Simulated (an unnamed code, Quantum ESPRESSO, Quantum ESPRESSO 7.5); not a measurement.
# Band edges of In2S2, 1 layer under strain

Wanted: deformation of the bands of In2S2, 1 layer, driven from Python.

Method: plane-wave DFT, PBE, GBRV ultrasoft pseudopotentials (geometry by the unnamed code with PAW datasets; geometry under PBE), in Quantum ESPRESSO 7.5.

Most raw output is cut from this account.

**1. The structure**

The cell holds 4 atoms: 2 S and 2 In. Cell: a = 3.900 Å, b = 3.900 Å, c = 20.013 Å, α = 90.0°, β = 90.0°, γ = 120.0°. It derives from In2S2. Vacuum lies along c.

**2. Relaxation with the unnamed code**

The geometry comes first, from a plane-wave PAW code, so that the later runs on this slab share one structure.

input.yaml

```yaml
crystal:
  lattice:
    - [3.9, 0.0, 0.0]
    - [-1.95, 3.3774990748, 0.0]
    - [0.0, 0.0, 20.0125560982]
  atoms:
    - { symbol: S, position: [0.3333333333, 0.6666666667, 0.3747647209] }
    - { symbol: In, position: [0.0, 0.0, 0.4290445462] }
    - { symbol: In, position: [0.0, 0.0, 0.5709554538] }
    - { symbol: S, position: [0.3333333333, 0.6666666667, 0.6252352791] }
kpoints:
  mp_grid: { grid: [12, 12, 1] }
hamiltonian:
  xc: pbe
scf:
  occupations: { method: fermi_dirac, width: 0.05 }
  convergence: { dr2_threshold: 1.0e-08 }
efield:
  axis: 3
  dipole_correction: true
  ramp_position: 0.97
  ramp_width: 0.04
relax:
  f_tol: 0.01
  cell: { fix: [c, alpha, beta] }
output:
  write_potential: true
  write_density: true
  volumetric_format: npy
```

The run is started by

```bash
> dft run input.yaml --threads 2 --pin off --max-ram 4096MiB --backend cpu --events-out ev --progress --plain --runs-dir out
```

Run time: 26 s. Hardware: 2 threads of Arm Neoverse V1, shared host; peak memory 0.48 GiB.

The steps of the relaxation:

| step | energy less that of the first step (eV) | largest force component (eV/Å) | pressure (GPa) | volume (Å³) |
| --- | --- | --- | --- | --- |
| 1 | 0.0000 | 0.7238 | 1.13 | 263.61 |
| 2 | -0.0587 | 0.3957 | -0.19 | 263.97 |
| 3 | -0.0722 | 0.0875 | -0.05 | 266.32 |
| 4 | -0.0731 | 0.0094 | 0.02 | 266.61 |
| 5* | -0.0734 | 0.0094 | 0.02 | 266.61 |

Relaxation steps marked * repeat the geometry before them on a plane-wave basis chosen anew for their cell, so energy and pressure can jump there.

| cell as run | before | after | change |
| --- | --- | --- | --- |
| a (Å) | 3.900 | 3.922 | +0.6 % |
| b (Å) | 3.900 | 3.922 | +0.6 % |

The atoms that moved most (Å, along periodic axes as changes of fractional coordinates times the final cell, across vacuum about the mean position):

| atom | dx | dy | dz | length |
| --- | --- | --- | --- | --- |
| S4 | 0.000 | 0.000 | 0.080 | 0.080 |
| S1 | 0.000 | 0.000 | -0.080 | 0.080 |
| In3 | 0.000 | 0.000 | -0.008 | 0.008 |
| In2 | 0.000 | 0.000 | 0.008 | 0.008 |

The relaxed structure:

```cif
data_structure
_symmetry_space_group_name_H-M 'P 1'
_symmetry_Int_Tables_number 1
_cell_length_a 3.9221
_cell_length_b 3.9221
_cell_length_c 20.0126
_cell_angle_alpha 90.000
_cell_angle_beta 90.000
_cell_angle_gamma 120.000
_cell_volume 266.61
loop_
_atom_site_label
_atom_site_type_symbol
_atom_site_fract_x
_atom_site_fract_y
_atom_site_fract_z
_atom_site_occupancy
S1 S 0.33333 0.66667 0.37075 1
In2 In 0.00000 0.00000 0.42944 1
In3 In 0.00000 0.00000 0.57056 1
S4 S 0.33333 0.66667 0.62925 1
```

This step gave:

* free energy: -13001.9446 eV
* Fermi energy: -0.6363 eV
* gap by band count: 1.651 eV
* symmetry operations: 6
* dipole along the normal: 5.03e-5 e·Å
* vacuum level at the upper face over a Fermi level inside the gap: 5.438 eV
* vacuum level at the lower face over a Fermi level inside the gap: 5.439 eV

**3. The script**

Under ESM bc1 levels count from the vacuum, or from the mean of the two vacuum levels where the sheet has a dipole, so band edges at unlike strains can be compared.

Level of this step: plane-wave DFT, PBE, GBRV ultrasoft pseudopotentials (Quantum ESPRESSO 7.5).

run.py

```python
import json
import numpy as np
from ase import Atoms
from ase.calculators.espresso import Espresso, EspressoProfile

profile = EspressoProfile(command='mpirun -n 2 pw.x -nk 2', pseudo_dir='../pseudo')
pseudopotentials = {'In': 'in_pbe_v1.4.uspp.F.UPF', 'S': 's_pbe_v1.4.uspp.F.UPF'}
system = {'ecutwfc': 40, 'ecutrho': 200, 'occupations': 'smearing', 'smearing': 'fd', 'degauss': 0.002}


def calculator(name, kpts, **extra):
    data = dict(control=dict(tprnfor=True, verbosity='high', disk_io='none'),
                system=system | extra,
                electrons=dict(conv_thr=1e-09, mixing_beta=0.4, mixing_mode='plain',
                               electron_maxstep=100))
    return Espresso(profile=profile, directory=name, pseudopotentials=pseudopotentials, kpts=kpts, input_data=data)


def centre(atoms):
    z = atoms.positions[:, 2]
    atoms.positions[:, 2] -= (z.max() + z.min()) / 2  # ESM wants the slab about z = 0
    return atoms

sheet = Atoms(
    ['S', 'In', 'In', 'S'],
    scaled_positions=[
        [0.3333333333, 0.6666666667, 0.3707459476],
        [0.0000000000, 0.0000000000, 0.4294380745],
        [0.0000000000, 0.0000000000, 0.5705618326],
        [0.3333333333, 0.6666666667, 0.6292541454]],
    cell=[
        [3.922114728673, 0.000000000000, 0.000000000000],
        [-1.961057364337, 3.396650991588, 0.000000000000],
        [0.000000000000, 0.000000000000, 20.012556098200]],
    pbc=True)

rows = []
for strain in [-0.03, -0.015, 0.0, 0.015, 0.03]:
    atoms = sheet.copy()
    atoms.set_cell(sheet.cell.array * [[1 + strain], [1 + strain], [1]], scale_atoms=True)
    atoms = centre(atoms)
    atoms.calc = calculator(f's{strain:+.3f}', (12, 12, 1), assume_isolated='esm', esm_bc='bc1', nbnd=23)
    energy = atoms.get_potential_energy()
    levels = np.array([atoms.calc.get_eigenvalues(kpt=i) for i in range(len(atoms.calc.get_ibz_k_points()))])
    top, bottom = levels[:, 18].max(), levels[:, 19].min()
    direct = (levels[:, 19] - levels[:, 18]).min()
    rows.append([strain, energy, top, bottom, direct])
    print(f'strain {strain:+.3f}: E = {energy:.5f} eV, valence top {top:.3f}, conduction bottom {bottom:.3f}, '
          f'gap {bottom - top:.3f}, least direct gap {direct:.3f} eV')

x, energy, top, bottom, direct = np.array(rows).T
area = np.linalg.norm(np.cross(*sheet.cell[:2]))
stiffness = np.polyfit(x, energy, 2)[0] / area * 16.0218  # C11 + C12, heights clamped
print(f'valence and conduction edges move by {np.polyfit(x, top, 1)[0]:.2f} and {np.polyfit(x, bottom, 1)[0]:.2f} eV per unit biaxial strain')
print(f'C11 + C12 with clamped heights: {stiffness:.1f} N/m')
json.dump(dict(rows=rows, stiffness=stiffness), open('result.json', 'w'))
```

The run is started by

```bash
> OMP_NUM_THREADS=1 python run.py
```

This step gave:

| Property | Result |
| --- | --- |
| biaxial stiffness | 114.0 N/m |

Band edge from the vacuum level against biaxial strain:

| biaxial strain (%) | valence top (eV) | conduction bottom (eV) |
| --- | --- | --- |
| -3.00 | -6.36 | -4.34 |
| -1.50 | -6.35 | -4.53 |
| 0.00 | -6.34 | -4.70 |
| 1.50 | -6.34 | -4.87 |
| 3.00 | -6.34 | -5.04 |

Table of gap by biaxial strain:

| biaxial strain (%) | on the mesh (eV) | least direct (eV) |
| --- | --- | --- |
| -3.00 | 2.01 | 2.13 |
| -1.50 | 1.83 | 1.92 |
| 0.00 | 1.64 | 1.72 |
| 1.50 | 1.47 | 1.54 |
| 3.00 | 1.30 | 1.38 |

Energy over the lowest against biaxial strain:

| biaxial strain (%) | energy over the lowest (meV) |
| --- | --- |
| -3.00 | 89.8 |
| -1.50 | 20.7 |
| 0.00 | 0 |
| 1.50 | 21.8 |
| 3.00 | 80.6 |

**4. The script: vdW-DF-cx, GBRV ultrasoft**

Level of this step: plane-wave DFT, vdW-DF-cx, GBRV ultrasoft pseudopotentials made under PBE (Quantum ESPRESSO 7.5). input_dft overrides the functional of the files.

run.py is the input of step 3 with these lines changed:

```diff
@@ -7,3 +7,3 @@
 pseudopotentials = {'In': 'in_pbe_v1.4.uspp.F.UPF', 'S': 's_pbe_v1.4.uspp.F.UPF'}
-system = {'ecutwfc': 40, 'ecutrho': 200, 'occupations': 'smearing', 'smearing': 'fd', 'degauss': 0.002}
+system = {'ecutwfc': 40, 'ecutrho': 200, 'input_dft': 'vdw-df-cx', 'occupations': 'smearing', 'smearing': 'fd', 'degauss': 0.002}
```

The run is started by

```bash
> OMP_NUM_THREADS=1 python run.py
```

Numbers from this step:

```
biaxial stiffness : 108.5 N/m
```

Band edge from the vacuum level against biaxial strain:

| biaxial strain (%) | valence top (eV) | conduction bottom (eV) |
| --- | --- | --- |
| -3.00 | -6.45 | -4.50 |
| -1.50 | -6.44 | -4.68 |
| 0.00 | -6.43 | -4.85 |
| 1.50 | -6.43 | -5.01 |
| 3.00 | -6.42 | -5.17 |

Table of gap by biaxial strain:

| biaxial strain (%) | on the mesh (eV) | least direct (eV) |
| --- | --- | --- |
| -3.00 | 1.95 | 2.07 |
| -1.50 | 1.77 | 1.86 |
| 0.00 | 1.59 | 1.67 |
| 1.50 | 1.41 | 1.49 |
| 3.00 | 1.25 | 1.33 |

The energy over the lowest by biaxial strain:

| biaxial strain (%) | energy over the lowest (meV) |
| --- | --- |
| -3.00 | 25.1 |
| -1.50 | 0 |
| 0.00 | 21.3 |
| 1.50 | 83.0 |
| 3.00 | 180 |

**5. By hand**

Under equal strain ε in the plane, E = A (C11 + C12) ε². From the points at ±1.5 %: d²E/dε² = (20.69 + 21.78 − 2 × 0.00) meV / 0.015² = 189 eV, and 189/(2 × 13.322 Å²) × 16.02 = 114 N/m.

**6. What came out**

* C11 + C12, heights clamped, PBE, GBRV ultrasoft: 114 N/m
* gap on the mesh at zero strain, PBE, GBRV ultrasoft: 1.64 eV
* valence top below the vacuum at zero strain, PBE, GBRV ultrasoft: 6.34 eV
* shift of the valence top per unit biaxial strain, PBE, GBRV ultrasoft: 0.3 eV
* shift of the conduction bottom per unit biaxial strain, PBE, GBRV ultrasoft: -11.6 eV
* C11 + C12, heights clamped, vdW-DF-cx, GBRV ultrasoft (made under PBE): 109 N/m
* gap on the mesh at zero strain, vdW-DF-cx, GBRV ultrasoft (made under PBE): 1.59 eV
* valence top below the vacuum at zero strain, vdW-DF-cx, GBRV ultrasoft (made under PBE): 6.43 eV
* shift of the valence top per unit biaxial strain, vdW-DF-cx, GBRV ultrasoft (made under PBE): 0.5 eV
* shift of the conduction bottom per unit biaxial strain, vdW-DF-cx, GBRV ultrasoft (made under PBE): -11.2 eV

In words: The sheet's biaxial stiffness comes to 114 N/m and its gap at zero strain to 1.64 eV (PBE, GBRV ultrasoft). From −3 % to +3 % the gap on the mesh goes from 2.01 to 1.30 eV; it is indirect at every strain. Heights are clamped under strain, which makes a sheet with several atomic planes too stiff. Zero strain is the PBE cell; under vdW-DF-cx the energy is lowest near -1.4 %, so its stiffness is taken away from its own minimum. Semilocal gaps are too small. Spin-orbit coupling is left out; depending on the atoms that carry the levels of interest, it can split and shift them by tens to hundreds of meV.

[Logs are printed without paths, hosts, clocks, repeated set-up lines and the standing remarks that a program may print on its own settings, such as how far it seeks lower states.]

[Hosts, paths, dates, database ids (printed as entryN), source tags and the programs' standing remarks are cut or masked in the printed files.]

[Maps of the electrostatic potential energy from the unnamed code leave out the sawtooth potential of an applied field or a dipole correction, so their vacuum need not be flat; planar profiles and work functions include it.]
